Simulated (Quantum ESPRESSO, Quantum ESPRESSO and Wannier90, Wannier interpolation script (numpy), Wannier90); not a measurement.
# Turning the moments of 2H MoI2 monolayer

The moments of 2H MoI2 monolayer are set along different axes. Does the Hall vector follow them, and does its size change?

Method: PBE with U = 1 eV on Mo, plane waves, spinors with spin–orbit coupling; Wannier interpolation, in Quantum ESPRESSO and Wannier90.

### 1. The structure

The cell holds 3 atoms: 1 Mo and 2 I. Its edges and angles: a = 3.733 Å, b = 3.733 Å, c = 16.790 Å, α = 90.0°, β = 90.0°, γ = 120.0°. own sheet built from covalent radii, 13 A of vacuum; start for a relaxation. Vacuum lies along c.

 

### 2. Coarse relaxation

The built sheet is only a guess, so atoms and in-plane cell are relaxed first, cheaply: no spin–orbit coupling and a coarse mesh. The height of the cell is held.

relax.in reads:

```
&control
  calculation = 'vc-relax', prefix = 'w', outdir = './tmp', pseudo_dir = './pseudo', forc_conv_thr = 2e-03, etot_conv_thr = 1e-5, nstep = 45
/
&system
  ibrav = 0, nat = 3, ntyp = 2
  ecutwfc = 72
  occupations = 'smearing', smearing = 'fd', degauss = 0.003675
  nspin = 2
  starting_magnetization(1) = 0.214
/
&electrons
  conv_thr = 1e-09, mixing_beta = 0.4, electron_maxstep = 100
/
&ions
/
&cell
  cell_dofree = '2Dxy', press_conv_thr = 2.0
/
CELL_PARAMETERS angstrom
 3.7328200000 0.0000000000 0.0000000000
 -1.8664100000 3.2327170000 0.0000000000
 0.0000000000 0.0000000000 16.7900000000
ATOMIC_SPECIES
 Mo 1.0 Mo.upf
 I 1.0 I.upf
ATOMIC_POSITIONS crystal
 Mo 0.0000000000 0.0000000000 0.5000000000
 I 0.3333333300 0.6666666700 0.6130103000
 I 0.3333333300 0.6666666700 0.3869897000
K_POINTS automatic
 5 5 1 0 0 0
HUBBARD ortho-atomic
 U Mo-4d 1.0
```

On the command line:

```console
> OMP_NUM_THREADS=1 mpirun -n 4 pw.x -nk 4 -in relax.in > relax.out
```

What it wrote:

```text
[excerpt: banner, timings and solver notes left out]
Program PWSCF v.7.5 starts
     bravais-lattice index     =            0
     lattice parameter (alat)  =       7.0540  a.u.
     unit-cell volume          =    1367.2629 (a.u.)^3
     number of atoms/cell      =            3
     number of atomic types    =            2
     number of electrons       =        28.00
     number of Kohn-Sham states=           18
[...]
Called by h_psi:
                                        0.00s GPU  (    1645 calls)
     General routines
     Parallel routines
     Hubbard U routines
=------------------------------------------------------------------------------=
   JOB DONE.
=------------------------------------------------------------------------------=
=------------------------------------------------------------------------------=
   JOB DONE.
=------------------------------------------------------------------------------=
[key lines of the parts left out:]
!    total energy              =    -192.15382531 Ry
total magnetization       =     2.00 Bohr mag/cell
the Fermi energy is     1.5828 ev
convergence has been achieved in  16 iterations
```

The job ended after 4.2 min (4 MPI ranks of Arm Neoverse V1, shared host; 17 min of CPU time).

Over 11 geometries the lattice constant goes from 3.733 to 3.848 Å and the thickness between the outer atoms from 3.79 to 3.59 Å; the total force ends at 0.0016 eV/Å.

### 3. Relaxation

A finer mesh and a tighter force limit carry the relaxation on; a new start also renews the basis for the changed cell.

relax.in reads:

```
&control
  calculation = 'vc-relax', prefix = 'w', outdir = './tmp', pseudo_dir = './pseudo', forc_conv_thr = 4e-04, etot_conv_thr = 1e-5, nstep = 45
/
&system
  ibrav = 0, nat = 3, ntyp = 2
  ecutwfc = 72
  occupations = 'smearing', smearing = 'fd', degauss = 0.003675
  nspin = 2
  starting_magnetization(1) = 0.214
/
&electrons
  conv_thr = 1e-09, mixing_beta = 0.4, electron_maxstep = 100
/
&ions
/
&cell
  cell_dofree = '2Dxy', press_conv_thr = 0.5
/
CELL_PARAMETERS angstrom
 3.8477883194 0.0000000000 0.0000000000
 -1.9238941597 3.3322824330 0.0000000000
 0.0000000000 0.0000000000 16.7900000000
ATOMIC_SPECIES
 Mo 1.0 Mo.upf
 I 1.0 I.upf
ATOMIC_POSITIONS crystal
 Mo -0.0000000000 -0.0000000000 0.5000000000
 I 0.3333333333 0.6666666667 0.6068864440
 I 0.3333333333 0.6666666667 0.3931135560
K_POINTS automatic
 7 7 1 0 0 0
HUBBARD ortho-atomic
 U Mo-4d 1.0
```

What it wrote:

```text
[excerpt: banner, timings and solver notes left out]
[banner, memory and clock lines left out]
     bravais-lattice index     =            0
     lattice parameter (alat)  =       7.2713  a.u.
     unit-cell volume          =    1452.7814 (a.u.)^3
     number of atoms/cell      =            3
     number of atomic types    =            2
     number of electrons       =        28.00
[...]
total   stress  (Ry/bohr**3)                   (kbar)     P=        0.16
   0.00000247   0.00000000   0.00000000            0.36        0.00        0.00
  -0.00000000   0.00000247   0.00000000           -0.00        0.36        0.00
   0.00000000   0.00000000  -0.00000164            0.00        0.00       -0.24
     XML data file, charge density, pseudopotentials, collected wavefunctions
                                        0.00s GPU  (     508 calls)
     Hubbard U routines
     Hubbard U routines
[key lines of the parts left out:]
!    total energy              =    -192.15399336 Ry
total magnetization       =     2.02 Bohr mag/cell
the Fermi energy is     1.5538 ev
convergence has been achieved in  14 iterations
```

Wall time 68 s (4 MPI ranks).

Over 1 geometries the lattice constant goes from 3.848 to 3.848 Å and the thickness between the outer atoms from 3.59 to 3.59 Å; the total force ends at 0.01 eV/Å.

### 4. Self-consistent run, Quantum ESPRESSO

Without spin–orbit coupling the anomalous Hall conductivity of a collinear magnet vanishes, so the run uses two-component states. It also sets the energy scale for the windows of the Wannier step. With the coupling on, the direction of the moments lowers the symmetry and decides which components may be finite.

Starting order: parallel moments, majority spin along (0.00, 0.00, 1.00).

scf.in reads:

```
&control
  calculation = 'scf', prefix = 'w', outdir = './tmp', pseudo_dir = './pseudo'
/
&system
  ibrav = 0, nat = 3, ntyp = 2
  ecutwfc = 68
  occupations = 'smearing', smearing = 'mv', degauss = 0.009996
  nbnd = 39
  noncolin = .true., lspinorb = .true.
  starting_magnetization(1) = 0.214, angle1(1) = 0.0000, angle2(1) = 0.0000
/
&electrons
  conv_thr = 1e-09, mixing_beta = 0.4, mixing_mode = 'plain', electron_maxstep = 100
/
CELL_PARAMETERS angstrom
 3.84778832 0.00000000 0.00000000
 -1.92389416 3.33228243 0.00000000
 0.00000000 0.00000000 16.79000000
ATOMIC_SPECIES
 Mo 1.0 Mo.upf
 I 1.0 I.upf
ATOMIC_POSITIONS crystal
 Mo 0.00000000 0.00000000 0.50000000
 I 0.33333333 0.66666667 0.60688644
 I 0.33333333 0.66666667 0.39311356
K_POINTS automatic
 4 4 1 0 0 0
HUBBARD ortho-atomic
 U Mo-4d 1.0
```

On the command line:

```console
> OMP_NUM_THREADS=1 mpirun -n 4 pw.x -nk 4 -in scf.in > scf.out
```

What it wrote:

```text
[excerpt: banner, timings and solver notes left out]
[banner, memory and clock lines left out]
     bravais-lattice index     =            0
     lattice parameter (alat)  =       7.2713  a.u.
     unit-cell volume          =    1452.7814 (a.u.)^3
     number of atoms/cell      =            3
     number of atomic types    =            2
     number of electrons       =        28.00
[...]
Note: The following floating-point exceptions are signalling: IEEE_UNDERFLOW_FLAG
Note: The following floating-point exceptions are signalling: IEEE_UNDERFLOW_FLAG
Note: The following floating-point exceptions are signalling: IEEE_UNDERFLOW_FLAG
Note: The following floating-point exceptions are signalling: IEEE_UNDERFLOW_FLAG
Note: The following floating-point exceptions are signalling: IEEE_UNDERFLOW_FLAG
Note: The following floating-point exceptions are signalling: IEEE_UNDERFLOW_FLAG
[key lines of the parts left out:]
total magnetization       =    -0.00    -0.00     2.00 Bohr mag/cell
!    total energy              =    -192.17858719 Ry
the Fermi energy is     1.6440 ev
convergence has been achieved in  16 iterations
```

Wall time 87 s (4 MPI ranks).

Read from the output:

| Property | Result |
| --- | --- |
| Fermi energy | 1.644 eV |
| magnetization | 0, 0, 2 μB |
| absolute magnetization | 2.07 μB |

The run ends ferromagnetic, in the typed pattern.

### 5. States on the Wannier mesh

This interface needs every point of a uniform mesh, without symmetry, and many empty states for the outer window.

nscf.in reads:

```
&control
  calculation = 'nscf', prefix = 'w', outdir = './tmp', pseudo_dir = './pseudo', verbosity = 'low'
/
&system
  ibrav = 0, nat = 3, ntyp = 2
  ecutwfc = 68
  occupations = 'smearing', smearing = 'mv', degauss = 0.009996
  nbnd = 102
  noncolin = .true., lspinorb = .true.
  starting_magnetization(1) = 0.214, angle1(1) = 0.0000, angle2(1) = 0.0000
  nosym = .true., noinv = .true.
/
&electrons
  conv_thr = 1e-09, mixing_beta = 0.4, mixing_mode = 'plain', electron_maxstep = 100, diago_full_acc = .true.
/
CELL_PARAMETERS angstrom
 3.84778832 0.00000000 0.00000000
 -1.92389416 3.33228243 0.00000000
 0.00000000 0.00000000 16.79000000
ATOMIC_SPECIES
 Mo 1.0 Mo.upf
 I 1.0 I.upf
ATOMIC_POSITIONS crystal
 Mo 0.00000000 0.00000000 0.50000000
 I 0.33333333 0.66666667 0.60688644
 I 0.33333333 0.66666667 0.39311356
K_POINTS crystal
16
 0.0000000000 0.0000000000 0.0000000000 0.06250000
 0.0000000000 0.2500000000 0.0000000000 0.06250000
 0.0000000000 0.5000000000 0.0000000000 0.06250000
 ... (the rest of the uniform mesh)
HUBBARD ortho-atomic
 U Mo-4d 1.0
```

On the command line:

```console
> OMP_NUM_THREADS=1 mpirun -n 4 pw.x -nk 4 -in nscf.in > nscf.out
```

What it wrote:

```text
[excerpt: banner, timings and solver notes left out]
[banner, memory and clock lines left out]
     bravais-lattice index     =            0
     lattice parameter (alat)  =       7.2713  a.u.
     unit-cell volume          =    1452.7814 (a.u.)^3
     number of atoms/cell      =            3
     number of atomic types    =            2
     number of electrons       =        28.00
     number of Kohn-Sham states=          102
     kinetic-energy cutoff     =      68.0000  Ry
     charge density cutoff     =     272.0000  Ry
[...]
Hubbard U routines
Note: The following floating-point exceptions are signalling: IEEE_UNDERFLOW_FLAG
Note: The following floating-point exceptions are signalling: IEEE_UNDERFLOW_FLAG
Note: The following floating-point exceptions are signalling: IEEE_UNDERFLOW_FLAG
Note: The following floating-point exceptions are signalling: IEEE_UNDERFLOW_FLAG
Note: The following floating-point exceptions are signalling: IEEE_UNDERFLOW_FLAG
Note: The following floating-point exceptions are signalling: IEEE_UNDERFLOW_FLAG
Note: The following floating-point exceptions are signalling: IEEE_UNDERFLOW_FLAG
[key lines of the parts left out:]
the Fermi energy is     1.6442 ev
```

It took 5.5 min on 4 MPI ranks.

### 6. Overlaps, projections and spin matrices

Overlaps between neighbouring points give spreads and the position operator; the spin matrices serve the spin current.

pw2wan.in reads:

```
&inputpp
  outdir = './tmp', prefix = 'w', seedname = 'w'
  write_mmn = .true., write_amn = .true., write_spn = .true., spn_formatted = .true.
/
```

On the command line:

```console
> OMP_NUM_THREADS=1 mpirun -n 4 pw2wannier90.x -in pw2wan.in > pw2wannier90.out
```

What it wrote:

```text
[excerpt: banner, timings and solver notes left out]
[banner, memory and clock lines left out]
     Reading nscf_save data
     ./tmp/w.save/
     IMPORTANT: XC functional enforced from input :
     Exchange-correlation= PBE
                           (   1   4   3   4   0   0   0)
     Any further DFT definition will be discarded
     Please, verify this is what you really want
     Reading collected, re-writing distributed wavefunctions
      Spin CASE ( non-collinear )
  Wannier mode is: standalone
  -----------------
  *** Reading nnkp
  -----------------
[...]
0.000000    0.000000    2.181773  2  1  1    1.000000
[... cut ...]
  *** Compute  A projections
  Number of local k points =       16
  AMN calculated
  ---------------
  *** Compute  M
  ---------------
  Number of local k points =       16
  MMN calculated
  ------------------
  *** Compute  Spin
  ------------------
  Number of local k points =       16
  SPIN calculated
  *** Orbital terms are not computed
  *** SHC terms are not computed
  ----------------
  *** Write bands
  ----------------
  *** Plot info is not printed
  *** Parity info is not printed
  ------------
  *** Stop pp
  ------------
     Internal routines:
     Internal routines:
```

Wall time 41 s (4 MPI ranks).

### 7. Wannier90

The subspace is chosen for smoothness across the zone with the frozen states kept; with no localisation steps the functions are the projections of the trial orbitals on that subspace.

w.win reads:

```
num_wann = 28
num_bands = 94
exclude_bands = 1-8
dis_win_max = 17.87
dis_froz_max = 3.9
dis_num_iter = 100
dis_conv_tol = 1e-7
dis_mix_ratio = 0.8
num_iter = 0
conv_tol = 1e-6
conv_window = 4
num_print_cycles = 50
guiding_centres = true
spinors = true
spn_formatted = true
write_u_matrices = true
begin projections
f=0.000000,0.000000,0.500000:s;d
f=0.333333,0.666667,0.606886:s;p
f=0.333333,0.666667,0.393114:s;p
end projections
begin unit_cell_cart
ang
 3.84778832 0.00000000 0.00000000
 -1.92389416 3.33228243 0.00000000
 0.00000000 0.00000000 16.79000000
end unit_cell_cart
begin atoms_frac
Mo 0.00000000 0.00000000 0.50000000
I 0.33333333 0.66666667 0.60688644
I 0.33333333 0.66666667 0.39311356
end atoms_frac
mp_grid = 4 4 1
begin kpoints
 0.0000000000 0.0000000000 0.0000000000
 0.0000000000 0.2500000000 0.0000000000
 0.0000000000 0.5000000000 0.0000000000
 ... (the rest of the uniform mesh)
end kpoints
```

On the command line:

```console
> OMP_NUM_THREADS=1 mpirun -n 4 wannier90.x w > wannier90.out
```

What it wrote:

```text
[excerpt: banners, tables of k-points and intermediate centres left out]
                                    SYSTEM
                                    ------
                              Lattice Vectors (Ang)
                    a_1     3.847788   0.000000   0.000000
                    a_2    -1.923894   3.332282   0.000000
                    a_3     0.000000   0.000000  16.790000
                   Unit Cell Volume:     215.27999  (Ang^3)
                        Reciprocal-Space Vectors (Ang^-1)
                    b_1     1.632934   0.942775  -0.000000
[...]
 All done: wannier90 exiting
```

Read from the output:

```
gauge-invariant spread : 40.59 Å²
diagonal spread        : 0.07913 Å²
off-diagonal spread    : 12.49 Å²
total spread           : 53.16 Å²
```

Interpolated by postw90 (geninterp) along a path through the zone, the model misses the run's bands near the Fermi energy by 28 meV r.m.s. (89 meV at most).

### 8. Sums over the zone

The Berry curvature peaks sharply where spin–orbit coupling splits states near the Fermi energy, so the sum is repeated on finer meshes, and a temperature smooths the occupation step.

A script takes Wannier90's subspace and gauge as they are, with no iterations of its own, and reads the exact spin matrices. Pairs of states closer than 0.02 eV are damped in the spin and orbital sums (the key broadening serves the optics alone). Meshes are rounded to multiples of the Wannier mesh, and the results are averaged over the point group, which imposes its zeros and equalities. The cell holds 16.8 Å along the normal, vacuum included. Logs give S/cm of that cell; tables and results give the sheet's conductance, and components with a current or field along the normal have no meaning. The axis is that of the majority spin, which the programs print as a positive magnetization.

berry.in reads:

```
seed = w
model = wannier90
reduce_mesh = true
fermi_energy = 1.65865
temperature = 300
threads = 4
moments = 0.000 -0.000 1.648  -0.000 0.000 0.010  0.000 -0.000 0.010
meshes = 48 48 1  104 104 1  156 156 1
outer_window = -13.52 17.87
frozen_window = -13.52 3.9
broadening = 0.2
plane = -0.5 -0.5 -0.0  1 0 0  0 1 0
plane_points = 61
filled_bands = 20
```

On the command line:

```console
> python berry.py berry.in
```

What it wrote:

```text
Wannier interpolation of Berry-phase quantities

 bands 94, functions 28, k-points 16 (4 4 1), neighbours 8
 states in the outer window: 82 to 93; frozen: 26 to 27
 subspace: Omega_I = 40.5938 A^2 [...]; least singular value of the projections 2.51e-01; [...]; share on the trial orbitals 0.9475
 total spread 53.1588 A^2
   n      centre (A)                     spread (A^2)
   1   -0.0011    0.0007    8.3950     3.1037
   2   -0.0038    0.0022    8.3950     2.7990
   3    0.0000    0.0000    8.3950     1.4710
   4    0.0000    0.0000    8.3950     1.7437
   5    0.0000   -0.0022    8.3950     1.5390
   6    0.0000   -0.0081    8.3950     1.7674
[...]
sums are averaged over 12 operations of the point group (6 with time reversal)
 model ready after 1 s

 anomalous Hall conductivity at the Fermi level (S/cm)
   mesh            T = 0: yz          zx          xy    |  T: yz          zx          xy       seconds   points summed
   48   48    1          0.0         0.0      -133.6  |         0.0         0.0      -129.8       1.0      2304
  104  104    1          0.0         0.0      -133.0  |         0.0         0.0      -129.6       0.9      2016
  156  156    1          0.0         0.0      -132.8  |         0.0         0.0      -129.6       1.8      4384
 mesh 48 48 1: spin Hall z:xy x:yz y:zx      11.2      -9.0      -4.4; orbital     135.8    -164.0     169.4; Nernst   0.000   0.000   0.585
 mesh 104 104 1: spin Hall z:xy x:yz y:zx      11.0      -9.0      -4.4; orbital     135.6    -164.1     169.1; Nernst   0.000   0.000   0.583
 mesh 156 156 1: spin Hall z:xy x:yz y:zx      11.1      -9.0      -4.4; orbital     135.7    -164.0     169.3; Nernst   0.000   0.000   0.585
 largest part removed by the averaging on the shifted mesh 48 48 1 (noise of model and mesh): ahc 0, shc 0, ohc 0

 at the Fermi level, T = 300 K: states below 20.061, density of states 1.516 /eV a cell
 anomalous Nernst conductivity yz zx xy (A/(m K)):     0.000     0.000     0.585
 plasma energies xx yy zz (eV):    0.977    0.977    0.000
 spin moment of the model (muB):    0.000    0.000    2.105
 orbital moment about the atoms (muB):   0.0000   0.0000   0.0170
 spin Hall conductivity ((hbar/e) S/cm); rows current, columns field
   x         0.0        0.0        0.0
             0.0        0.0       -9.0
             0.0        4.4        0.0
   y         0.0        0.0        9.0
             0.0        0.0        0.0
            -4.4        0.0        0.0
   z         0.0       11.1        0.0
           -11.1        0.0        0.0
             0.0        0.0        0.0
 orbital (atom-centred) Hall conductivity ((hbar/e) S/cm); rows current, columns field
   x         0.0        0.0        0.0
             0.0        0.0     -164.0
             0.0     -169.3        0.0
   y         0.0        0.0      164.0
             0.0        0.0        0.0
           169.3        0.0        0.0
   z         0.0      135.7        0.0
          -135.7        0.0        0.0
             0.0        0.0        0.0
[...]
curvature map on 61 x 61 points: largest |Omega| x y z (A^2)        0.0        0.0       24.4

 hybrid Wannier centres of the lowest 20 bands of the model
   normal  place   least direct gap (eV)   Chern number
   b3      0.0          0.000      not separated

 done after 7 s
```

The job ended after 7 s (4 threads; peak memory 0.14 GiB; 17 s of CPU time).

The coarse mesh showed a gap, so the Fermi energy was left as typed; on the dense mesh the bands cross it and the electron count is off, so these sums are not taken as properties.

Numbers from this step:

- least singular value of the projections: 0.2514
- miss along the path near the Fermi energy, r.m.s.: 0.0275 eV
- miss along the path near the Fermi energy, largest: 0.0894 eV

(Continued in part 2 of 2.)

[Logs and program files are shortened in this print: banners, set-up blocks, solver, clock and traceback lines can be left out without a mark of their own.]

[Logs are printed without paths, hosts, clocks, repeated set-up lines and the standing remarks that a program may print on its own settings, such as how far it seeks lower states.]

[Hosts, paths, dates, database ids (printed as entryN), source tags and the programs' standing remarks are cut or masked in the printed files.]

[Where a cell is said to come from a database of computed structures, the database is the Materials Project.]

[Lattice constants of own cells that a recipe calls measured were typed without a cited source.]
